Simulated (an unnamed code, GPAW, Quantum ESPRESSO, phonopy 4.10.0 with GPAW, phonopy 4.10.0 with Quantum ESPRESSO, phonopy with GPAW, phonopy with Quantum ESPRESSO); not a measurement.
**KBe (Pm-3m): converging finite-displacement phonons**

Aim: how the phonons of KBe (Pm-3m) from displaced cells move with one setting.

Calculated with Quantum ESPRESSO 7.5; DFT LDA, plane waves, GBRV ultrasoft pseudopotentials (first level).

The structure was built from a prototype and need not be the compound's stable phase.

## Step 1: The starting structure

The structure is cubic, space group Pm-3m (No. 221). Conventional cell: a = 4.236 Å, b = 4.236 Å, c = 4.236 Å, α = 90.00°, β = 90.00°, γ = 90.00°. Nearest to Be lie 8 K at 3.67 Å. K has 8 Be at 3.67 Å nearest. Farther neighbours are not listed.

## Step 2: A probe with smearing

A cheap run with smearing and empty bands tells whether the crystal has a gap, which sets the smearing width and the k meshes later on.

This step: DFT LDA, scalar-relativistic, plane waves, PAW; PAW set soft_1 (unnamed code).

input.yaml reads:

```yaml
crystal:
  lattice:
    - [4.23582358, 0.0, 0.0]
    - [0.0, 4.23582358, 0.0]
    - [0.0, 0.0, 4.23582358]
  atoms:
    - { symbol: Be, position: [0.0, 0.0, 0.0] }
    - { symbol: K, position: [0.5, 0.5, 0.5] }
kpoints:
  mp_grid: { grid: [4, 4, 4] }
hamiltonian:
  xc: lda
  pseudopotentials: { kind: paw, paw: { folder: soft_1 }, xc_functional: pbe }
scf:
  occupations: { method: gaussian, width: 0.1 }
output:
  forces: true
  stress: true
  eigenvalues: true
```

The run is started by

```
dft run input.yaml --threads 4 --pin off --max-ram 9216MiB --backend cpu --events-out ev --progress --plain --runs-dir out
```

Numbers of over 12 decimals in the logs are rounded to 6 here.

The program printed:

```text
Engine: dft, aarch64-unknown-linux-gnu
Pseudopotentials: kind: paw
Pseudopotential: Be, paw, valence charge 2, recommended cutoff 420 eV (normal), soft_1/Be.paw
Pseudopotential: K, paw, valence charge 9, recommended cutoff 420 eV (normal), soft_1/K.paw
Functional definition: SPW92
  exchange = slater_x
  correlation = pw_c
Crystal: 2 atoms, lattice volume = 76.000 Å³
Basis set: ecut = 420 eV, 1503 PW (Γ)
Bands: 10, of which v1, the nominal top of the filled ones, is band 6 counted from 1 (5 counted from 0)
Symmetry: 48 space group operations
Space group: Pm-3m (ITA 221), of the structure as read, at distance tolerance 4.2e-5 Å
k-points: 10 of 64
Non-local potential: Be, projectors of the file, l = 0: 2, l = 1: 2, l = 2: 1
Non-local potential: K, projectors of the file, l = 0: 3, l = 1: 2, l = 2: 2
PAW form: soft (Blöchl's): semilocal exchange-correlation on the pseudo side does not see the compensation charge
[...]
E_smearing   = -0.013335  (= −TS)
  E_closure    = 0.000000  (closes the sum)
  Σ components = -1581.937245   (vs F -1581.937245, Δ=0.00e0)
--- Forces (eV/Å), atoms counted from 1 ---
  atom   1  Be    -0.00000000     0.00000000    -0.00000000
  atom   2  K      0.00000000     0.00000000     0.00000000
  max |Σ_I F_I| component: 3.86e-29 eV/Å
--- Stress (GPa, compression-positive) ---
       -2.556704      -0.000000       0.000000
        0.000000      -2.556704       0.000000
        0.000000       0.000000      -2.556704
  P = ⅓ Tr σ = -2.5567 GPa (-25.567 kbar)
--- Band table (eV; the first three rows and the last of 10) ---
  k-point 0: bands = ["-28.8655", "-12.5135", "-12.5135", "-12.5135", "-2.0739", "4.4354", "4.4354", "4.4354", "5.2190", "5.2190"]
  k-point 1: bands = ["-28.8626", "-12.5725", "-12.5080", "-12.5080", "-1.5932", "2.3430", "4.4173", "4.4173", "5.5970", "6.7502"]
  k-point 2: bands = ["-28.8597", "-12.6304", "-12.5025", "-12.5025", "-0.7064", "0.7354", "4.3894", "4.3894", "6.1842", "8.4199"]
  k-point 9: bands = ["-28.8484", "-12.5954", "-12.5954", "-12.5954", "1.1423", "2.1556", "2.1556", "2.1556", "6.4250", "6.4250"]
[key lines of the parts left out:]
SCF converged after 5 iterations
Free energy (F): -1581.937245 eV
Fermi energy:    2.049585 eV
```

It took 0.51 s on 4 threads of Arm Neoverse N1, shared host; peak memory 0.26 GiB.

Worked out from the results:

| Item | Value |
| --- | --- |
| pressure | -2.557 GPa |
| volume per atom | 38.00 Å³ |
| gap on the k-mesh | 0 eV |

No gap opens on this mesh, so smearing is kept; the start stands at -2.6 GPa.

## Step 3: The level's own cell, Quantum ESPRESSO LDA

A level has its own equilibrium cell, which is sought here; levels that aren't relaxed below take the first one's cell. Plane waves with GBRV ultrasoft potentials: the basis doesn't move with the atoms and converges with the cutoff.

This step: DFT LDA, plane waves, GBRV ultrasoft pseudopotentials (Quantum ESPRESSO 7.5).

relax.py reads:

```python
import os
import numpy as np
from ase.io import read, write
from ase.calculators.espresso import Espresso, EspressoProfile
from ase.constraints import FixSymmetry
from ase.optimize import BFGS
from ase.filters import FrechetCellFilter

def calculator(label):
    return Espresso(profile=EspressoProfile(command='mpirun -n 4 pw.x -nk 4', pseudo_dir=os.path.abspath('pseudo')), directory=label,
                    pseudopotentials={'Be': 'Be.upf', 'K': 'K.upf'}, kpts=(10, 10, 10),
                    input_data=dict(ecutwfc=61.0, ecutrho=366.0, occupations='smearing', smearing='fd', degauss=0.00735, conv_thr=1e-10,
                                    mixing_beta=0.7, electron_maxstep=200, tprnfor=True, tstress=True))

atoms = read('POSCAR')
atoms.set_constraint(FixSymmetry(atoms, symprec=1e-3))
atoms.calc = calculator('relax')
opt = BFGS(FrechetCellFilter(atoms), trajectory='relax.traj')
if not opt.run(fmax=0.002, steps=80):
    raise RuntimeError('relaxation not converged')
print('cell', atoms.cell.cellpar().round(4), 'volume per atom', round(atoms.get_volume() / len(atoms), 4))
```

POSCAR reads:

```
Be K 
 1.0000000000000000
     4.2358235799999999    0.0000000000000000    0.0000000000000000
     0.0000000000000000    4.2358235799999999    0.0000000000000000
     0.0000000000000000    0.0000000000000000    4.2358235799999999
 Be  K  
   1   1
Direct
  0.0000000000000000  0.0000000000000000  0.0000000000000000
  0.5000000000000000  0.5000000000000000  0.5000000000000000
```

The run is started by

```
python relax.py
```

The program printed:

```text
[clock times left out]
Step          Energy          fmax
BFGS:    0    -1153.319668        0.580709
BFGS:    1    -1153.333502        0.563224
BFGS:    2    -1153.501956        0.031807
BFGS:    3    -1153.502918        0.009520
BFGS:    4    -1153.502851        0.000052
cell [ 3.8326  3.8326  3.8326 90.     90.     90.    ] volume per atom 28.1482
```

Step by step:

| step | energy less that of the first step (eV) | volume (Å³) |
| --- | --- | --- |
| 1 | 0.0000 | 76.00 |
| 2 | -0.0138 | 75.06 |
| 3 | -0.1823 | 55.61 |
| 4 | -0.1832 | 56.50 |
| 5 | -0.1832 | 56.30 |

| conventional cell, symmetrised | before | after | change |
| --- | --- | --- | --- |
| a (Å) | 4.236 | 3.833 | -9.5 % |
| b (Å) | 4.236 | 3.833 | -9.5 % |
| c (Å) | 4.236 | 3.833 | -9.5 % |
| volume (Å³/atom) | 38.00 | 28.15 | -25.9 % |

Final coordinates:

```
CELL_PARAMETERS angstrom
3.83260 0.00000 0.00000
0.00000 3.83260 0.00000
0.00000 0.00000 3.83260
ATOMIC_POSITIONS crystal
Be 0.00000 0.00000 0.00000
K 0.50000 0.50000 0.50000
```

Worked out from the results:

| Quantity | Value |
| --- | --- |
| volume per atom | 28.15 Å³ |

The cutoff is raised for this step, since the stress converges more slowly than the forces and a low one would shrink the cell.

## Step 4: Forces on displaced atoms, Quantum ESPRESSO LDA (own cell)

At the zone centre all cells move alike, so single atoms of the unit cell are moved, by 0.02 Å along the few directions that symmetry leaves unlike. A plane-wave run of another program serves as the yardstick of the series.

forces.py reads:

```python
import os
import numpy as np
from ase.io import read, write
from ase.calculators.espresso import Espresso, EspressoProfile
from glob import glob

def calculator(label):
    return Espresso(profile=EspressoProfile(command='mpirun -n 4 pw.x -nk 4', pseudo_dir=os.path.abspath('pseudo')), directory=label,
                    pseudopotentials={'Be': 'Be.upf', 'K': 'K.upf'}, kpts=(10, 10, 10),
                    input_data=dict(ecutwfc=45.0, ecutrho=270.0, occupations='smearing', smearing='fd', degauss=0.00735, conv_thr=1e-10,
                                    mixing_beta=0.7, electron_maxstep=200, tprnfor=True, tstress=False))

forces = []
for name in sorted(glob('POSCAR-*')):
    atoms = read(name, format='vasp')
    atoms.calc = calculator(name.replace('POSCAR', 'disp'))
    forces.append(atoms.get_forces())
    print(name, 'energy', round(atoms.get_potential_energy(), 6), 'eV  largest force', round(float(abs(forces[-1]).max()), 5), 'eV/A', flush=True)
np.save('forces.npy', np.array(forces))
```

POSCAR reads:

```
Be K 
 1.0000000000000000
     3.8326021000000017    0.0000000000000000    0.0000000000000000
     0.0000000000000000    3.8326021000000017    0.0000000000000000
     0.0000000000000000    0.0000000000000000    3.8326021000000017
 Be  K  
   1   1
Direct
  0.0000000000000000  0.0000000000000000  0.0000000000000000
  0.5000000000000000  0.5000000000000000  0.5000000000000000
```

displace.py reads:

```python
import phonopy
from phonopy.interface.calculator import read_crystal_structure, write_supercells_with_displacements

cell, info = read_crystal_structure('POSCAR', interface_mode='vasp')
ph = phonopy.Phonopy(cell, supercell_matrix=[1, 1, 1], primitive_matrix='P')
ph.generate_displacements(distance=0.02)
write_supercells_with_displacements('vasp', ph.supercell, ph.supercells_with_displacements)
ph.save('phonopy_disp.yaml')
print(len(ph.supercells_with_displacements), 'displaced supercells of', len(ph.supercell), 'atoms')
```

The run is started by

```
python displace.py
python forces.py
```

The program printed:

```text
POSCAR-001 energy -1153.494419 eV  largest force 0.03047 eV/A
POSCAR-002 energy -1153.494404 eV  largest force 0.0305 eV/A
```

The largest force component is 0.030 eV/Å. The forces are taken at 45 Ry, well under the cutoff of the relaxation, so they carry a larger basis error.

## Step 5: From forces to phonons, Quantum ESPRESSO LDA (own cell)

Forces over shifts give the constants, symmetry fills in the rest, and the drift of the forces is removed so that the acoustic modes vanish at Γ.

phonons.py reads:

```python
import numpy as np
import phonopy

ph = phonopy.load('phonopy_disp.yaml', produce_fc=False, is_nac=False)
f = np.load('forces.npy')
ph.forces = f - f.mean(axis=1, keepdims=True)
ph.produce_force_constants()
ph.symmetrize_force_constants()
ph.run_qpoints([[0, 0, 0]])
print('THz', np.round(ph.qpoints.frequencies[0], 3))
ph.set_irreps([0, 0, 0], degeneracy_tolerance=0.05)
ph.show_irreps()
```

The run is started by

```
python phonons.py
```

The program printed:

```text
THz [0.    0.    0.    7.132 7.132 7.132]

-------------------------------
  Irreducible representations
-------------------------------
q-point: [0. 0. 0.]
Point group: m-3m
Point group at q-point: m-3m

Original rotation matrices:

     1         2         3         4         5         6
 --------  --------  --------  --------  --------  --------
  1  0  0  -1  0  0   0 -1  0   0  1  0  -1  0  0   1  0  0
  0  1  0   0 -1  0   1  0  0  -1  0  0   0 -1  0   0  1  0
  0  0  1   0  0 -1   0  0  1   0  0 -1   0  0  1   0  0 -1

     7         8         9        10        11        12
 --------  --------  --------  --------  --------  --------
  0  1  0   0 -1  0   1  0  0  -1  0  0   0 -1  0   0  1  0
 -1  0  0   1  0  0   0 -1  0   0  1  0  -1  0  0   1  0  0
  0  0  1   0  0 -1   0  0 -1   0  0  1   0  0 -1   0  0  1

    13        14        15        16        17        18
 --------  --------  --------  --------  --------  --------
 -1  0  0   1  0  0   0  1  0   0 -1  0   0  0  1   0  0 -1
  0  1  0   0 -1  0   1  0  0  -1  0  0   1  0  0  -1  0  0
  0  0 -1   0  0  1   0  0 -1   0  0  1   0  1  0   0 -1  0

    19        20        21        22        23        24
 --------  --------  --------  --------  --------  --------
  0  0  1   0  0 -1   0  0  1   0  0 -1   0  0  1   0  0 -1
  0 -1  0   0  1  0  -1  0  0   1  0  0   0  1  0   0 -1  0
  1  0  0  -1  0  0   0 -1  0   0  1  0  -1  0  0   1  0  0

    25        26        27        28        29        30
 --------  --------  --------  --------  --------  --------
  0  0 -1   0  0  1   0  0 -1   0  0  1   0  0 -1   0  0  1
  1  0  0  -1  0  0   0 -1  0   0  1  0  -1  0  0   1  0  0
  0 -1  0   0  1  0  -1  0  0   1  0  0   0  1  0   0 -1  0

    31        32        33        34        35        36
 --------  --------  --------  --------  --------  --------
  0  0 -1   0  0  1   0  1  0   0 -1  0   1  0  0  -1  0  0
[...]
37        38        39        40        41        42
 --------  --------  --------  --------  --------  --------
[...]
43        44        45        46        47        48
 --------  --------  --------  --------  --------  --------
[...]
Transformation matrix:

 1.000  0.000  0.000
 0.000  1.000  0.000
 0.000  0.000  1.000

Rotation matrices after transformation matrix:

     E         i        C4        S4       C4^2       sgh
 --------  --------  --------  --------  --------  --------
[...]
C4        S4       C4^2       sgh       C2        sgd
 --------  --------  --------  --------  --------  --------
[...]
C4^2       sgh       C2        sgd       C3        S6
 --------  --------  --------  --------  --------  --------
[...]
C2        sgd       C3        S6        C4        S4
 --------  --------  --------  --------  --------  --------
[...]
C3        S6        C2        sgd       C3        S6
 --------  --------  --------  --------  --------  --------
[...]
C4        S4        C3        S6        C4        S4
 --------  --------  --------  --------  --------  --------
[...]
0  1  0   0 -1  0   0  0  1   0  0 -1   0  0  1   0  0 -1
  1  0  0  -1  0  0   1  0  0  -1  0  0   0 -1  0   0  1  0

    C3        S6        C2        sgd       C3        S6
 --------  --------  --------  --------  --------  --------
  0 -1  0   0  1  0  -1  0  0   1  0  0   0 -1  0   0  1  0
  0  0  1   0  0 -1   0  0  1   0  0 -1   0  0 -1   0  0  1
 -1  0  0   1  0  0   0  1  0   0 -1  0   1  0  0  -1  0  0

    C2        sgd       C3        S6        C4        S4
 --------  --------  --------  --------  --------  --------
 -1  0  0   1  0  0   0  1  0   0 -1  0   1  0  0  -1  0  0
  0  0 -1   0  0  1   0  0 -1   0  0  1   0  0 -1   0  0  1
  0 -1  0   0  1  0  -1  0  0   1  0  0   0  1  0   0 -1  0

Character table:

  1 (   0.000): T1u
    ( 3,   0.0) ( 3, 180.0) ( 1,   0.0) ( 1, 180.0) ( 1, 180.0) ( 1,   0.0)
    ( 1,   0.0) ( 1, 180.0) ( 1, 180.0) ( 1,   0.0) ( 1, 180.0) ( 1,   0.0)
    ( 1, 180.0) ( 1,   0.0) ( 1, 180.0) ( 1,   0.0) ( 0,   0.0) ( 0,   0.0)
    ( 1, 180.0) ( 1,   0.0) ( 0,   0.0) ( 0,   0.0) ( 1,   0.0) ( 1, 180.0)
    ( 0,   0.0) ( 0,   0.0) ( 1, 180.0) ( 1,   0.0) ( 0,   0.0) ( 0,   0.0)
    ( 1,   0.0) ( 1, 180.0) ( 0,   0.0) ( 0,   0.0) ( 1,   0.0) ( 1, 180.0)
    ( 0,   0.0) ( 0,   0.0) ( 1, 180.0) ( 1,   0.0) ( 0,   0.0) ( 0,   0.0)
    ( 1, 180.0) ( 1,   0.0) ( 0,   0.0) ( 0,   0.0) ( 1,   0.0) ( 1, 180.0)

  4 (   7.132): T1u
    ( 3,   0.0) ( 3, 180.0) ( 1,   0.0) ( 1, 180.0) ( 1, 180.0) ( 1,   0.0)
    ( 1,   0.0) ( 1, 180.0) ( 1, 180.0) ( 1,   0.0) ( 1, 180.0) ( 1,   0.0)
    ( 1, 180.0) ( 1,   0.0) ( 1, 180.0) ( 1,   0.0) ( 0,   0.0) ( 0,   0.0)
    ( 1, 180.0) ( 1,   0.0) ( 0,   0.0) ( 0,   0.0) ( 1,   0.0) ( 1, 180.0)
    ( 0,   0.0) ( 0,   0.0) ( 1, 180.0) ( 1,   0.0) ( 0,   0.0) ( 0,   0.0)
    ( 1,   0.0) ( 1, 180.0) ( 0,   0.0) ( 0,   0.0) ( 1,   0.0) ( 1, 180.0)
    ( 0,   0.0) ( 0,   0.0) ( 1, 180.0) ( 1,   0.0) ( 0,   0.0) ( 0,   0.0)
    ( 1, 180.0) ( 1,   0.0) ( 0,   0.0) ( 0,   0.0) ( 1,   0.0) ( 1, 180.0)
```

Worked out from the results:

| Quantity | Value |
| --- | --- |
| highest optical zone-centre mode (no LO-TO term) | 237.9 cm⁻¹ |
| lowest optical zone-centre mode | 237.9 cm⁻¹ |

No LO-TO term; unit eigenvectors of the mass-weighted matrix. Modes at Γ, with each element's share of the kinetic energy:

| mode | frequency (cm⁻¹) | symmetry | Be % | K % |
| --- | --- | --- | --- | --- |
| 1 | 0.0 | T1u | 19 | 81 |
| 2 | 0.0 | T1u | 19 | 81 |
| 3 | 0.0 | T1u | 19 | 81 |
| 4 | 237.9 | T1u | 81 | 19 |
| 5 | 237.9 | T1u | 81 | 19 |
| 6 | 237.9 | T1u | 81 | 19 |

Displacements in mode 4 (237.9 cm⁻¹), the largest set to 1:
```
Be1  0.00  0.00  1.00
K2   0.00  0.00 -0.23
```

The lowest optical mode at Γ lies at 238 cm⁻¹.

## Step 6: Displaced cells, cutoff 800 eV

The cutoff sets the plane-wave basis or, with atomic orbitals, the real-space grid on which the energy ripples as atoms move; second derivatives magnify both errors, so it is scanned. Plane waves don't move with the atoms and converge with the cutoff; the PAW setups add fixed atomic parts.

This step: DFT LDA, scalar-relativistic, plane waves, GPAW PAW setups (GPAW 26.7.0).

forces.py reads:

```python
import os
import numpy as np
from ase.io import read, write
from gpaw import GPAW, PW, FermiDirac
from glob import glob
from ase.parallel import parprint, world

def calculator(label):
    return GPAW(mode=PW(800), xc='LDA', kpts={'size': (12, 12, 12), 'gamma': True}, occupations=FermiDirac(0.1),
                convergence={'forces': 1e-4, 'density': 1e-7}, maxiter=200, txt=label + '.txt')

forces = []
for name in sorted(glob('POSCAR-*')):
    atoms = read(name, format='vasp')
    atoms.calc = calculator(name.replace('POSCAR', 'disp'))
    forces.append(atoms.get_forces())
    parprint(name, 'energy', round(atoms.get_potential_energy(), 6), 'eV  largest force', round(float(abs(forces[-1]).max()), 5), 'eV/A', flush=True)
if world.rank == 0:
    np.save('forces.npy', np.array(forces))
```

POSCAR is that of step 4.

displace.py is that of step 4.

The run is started by

```
python displace.py
mpirun -n 4 gpaw python forces.py
```

The program printed:

```text
POSCAR-001 energy -3.150134 eV  largest force 0.03047 eV/A
POSCAR-002 energy -3.150134 eV  largest force 0.03047 eV/A
```

The largest force component is 0.030 eV/Å.

## Step 7: Force constants by phonopy, cutoff 800 eV

phonons.py is that of step 5.

The run is started by

```
python phonons.py
```

The program printed:

```text
THz [-0.     0.     0.     7.131  7.131  7.131]

-------------------------------
  Irreducible representations
-------------------------------
q-point: [0. 0. 0.]
Point group: m-3m
Point group at q-point: m-3m

Original rotation matrices:

     1         2         3         4         5         6
 --------  --------  --------  --------  --------  --------
  1  0  0  -1  0  0   0 -1  0   0  1  0  -1  0  0   1  0  0
  0  1  0   0 -1  0   1  0  0  -1  0  0   0 -1  0   0  1  0
  0  0  1   0  0 -1   0  0  1   0  0 -1   0  0  1   0  0 -1

     7         8         9        10        11        12
 --------  --------  --------  --------  --------  --------
[...]
13        14        15        16        17        18
 --------  --------  --------  --------  --------  --------
[...]
37        38        39        40        41        42
[...]
43        44        45        46        47        48
[...]
Transformation matrix:

 1.000  0.000  0.000
 0.000  1.000  0.000
 0.000  0.000  1.000

[...]
C4        S4       C4^2       sgh       C2        sgd
[...]
C4^2       sgh       C2        sgd       C3        S6
[...]
C2        sgd       C3        S6        C4        S4
[...]
C3        S6        C2        sgd       C3        S6
[...]
C4        S4        C3        S6        C4        S4
[...]
C3        S6        C2        sgd       C3        S6
 --------  --------  --------  --------  --------  --------
[...]
C2        sgd       C3        S6        C4        S4
 --------  --------  --------  --------  --------  --------
[...]
0  0 -1   0  0  1   0  0 -1   0  0  1   0  0 -1   0  0  1
  0 -1  0   0  1  0  -1  0  0   1  0  0   0  1  0   0 -1  0

Character table:

  1 (  -0.000): T1u
    ( 3,   0.0) ( 3, 180.0) ( 1,   0.0) ( 1, 180.0) ( 1, 180.0) ( 1,   0.0)
    ( 1,   0.0) ( 1, 180.0) ( 1, 180.0) ( 1,   0.0) ( 1, 180.0) ( 1,   0.0)
    ( 1, 180.0) ( 1,   0.0) ( 1, 180.0) ( 1,   0.0) ( 0,   0.0) ( 0,   0.0)
[...]
4 (   7.131): T1u
[...]
( 0,   0.0) ( 0,   0.0) ( 1, 180.0) ( 1,   0.0) ( 0,   0.0) ( 0,   0.0)
    ( 1, 180.0) ( 1,   0.0) ( 0,   0.0) ( 0,   0.0) ( 1,   0.0) ( 1, 180.0)
```

The highest optical mode goes from 237.9 cm⁻¹ in the first run to 237.8 cm⁻¹ in the same cell.

## Step 8: The two compared: Quantum ESPRESSO LDA GBRV ultrasoft 45 (own cell) and GPAW LDA 800

Modes are matched by rank at each shared wavevector, so modes of unlike symmetry can be paired where their order differs.

Numbers from this step:

```yaml
root_mean_square_difference: 0.06 cm⁻¹
largest_difference: 0.06 cm⁻¹
```

Mode numbers are those of the first run; the acoustic modes at Γ are left out. Frequencies side by side, by row:

| q (reciprocal lattice) | mode | Quantum ESPRESSO LDA GBRV ultrasoft 45 (own cell) (cm⁻¹) | GPAW LDA 800 (cm⁻¹) |
| --- | --- | --- | --- |
| 0 0 0 | 4 | 237.9 | 237.8 |
| 0 0 0 | 5 | 237.9 | 237.8 |
| 0 0 0 | 6 | 237.9 | 237.8 |

The largest difference on the solved modes is 0.06 cm⁻¹, 0.025 % of the first level's highest frequency.

## Step 9: Displaced cells, cutoff 200 eV

Changes to forces.py since step 6:

```diff
@@ -8,3 +8,3 @@
 def calculator(label):
-    return GPAW(mode=PW(800), xc='LDA', kpts={'size': (12, 12, 12), 'gamma': True}, occupations=FermiDirac(0.1),
+    return GPAW(mode=PW(200), xc='LDA', kpts={'size': (12, 12, 12), 'gamma': True}, occupations=FermiDirac(0.1),
                 convergence={'forces': 1e-4, 'density': 1e-7}, maxiter=200, txt=label + '.txt')
```

POSCAR is that of step 6.

displace.py is that of step 6.

The run is started by

```
python displace.py
mpirun -n 4 gpaw python forces.py
```

The program printed:

```text
POSCAR-001 energy -2.465616 eV  largest force 0.03085 eV/A
POSCAR-002 energy -2.465616 eV  largest force 0.03085 eV/A
```

The largest force component is 0.031 eV/Å.

(Part 1 of 2 ends here.)

[Host names and launcher messages were left out of these logs when they were recorded.]

[Logs are printed without paths, hosts, clocks, repeated set-up lines and the standing remarks that a program may print on its own settings, such as how far it seeks lower states.]

[Hosts, paths, dates, database ids (printed as entryN), source tags and the programs' standing remarks are cut or masked in the printed files.]
